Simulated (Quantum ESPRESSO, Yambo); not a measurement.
Planning a run of Yambo 5.3.0 on InS (GaSe-type monolayer). The input:

```
HF_and_locXC
rim_cut
RandQpts= 3000000
RandGvec= 100 RL
CUTGeo= "slab z"
EXXRLvcs= 80 Ry
VXCRLvcs= 320 Ry
% QPkrange
 2 | 2 | 26 | 29 |
 1 | 1 | 26 | 29 |
%
```

```sh
OMP_NUM_THREADS=1 mpirun -n 8 yambo -F gw5.in -J gw5 -C gw5 > gw5.log
```

The stored states that it reads are on a 6×6×1 mesh. The cell holds 4 atoms: 2 In and 2 S. Its edges and angles: a = 3.924 Å, b = 3.924 Å, c = 19.000 Å, α = 90.0°, β = 90.0°, γ = 120.0°. Vacuum lies along c.

Q: Estimate wall time and host memory on 8 MPI ranks of AMD EPYC 7B13 (Zen 3), shared host.

It took 26 s; on shared hardware allow 13 s to 52 s. Peak host memory was 7.8 GiB.

The screening grows as filled bands × empty bands × pairs of k points, times the square of the screening basis for the matrix.

[Paths, hosts, dates, memory and timing lines, banners, echoed tables and standing remarks are left out of the program output.]

[Logs are printed without paths, hosts, clocks, repeated set-up lines and the standing remarks that a program may print on its own settings, such as how far it seeks lower states.]

[Runs of the session that timed out or met a known fault of the program may be left out.]

[Hosts, paths, dates, database ids (printed as entryN), source tags and the programs' standing remarks are cut or masked in the printed files.]

[This study's Quantum ESPRESSO runs used version 7.5.]
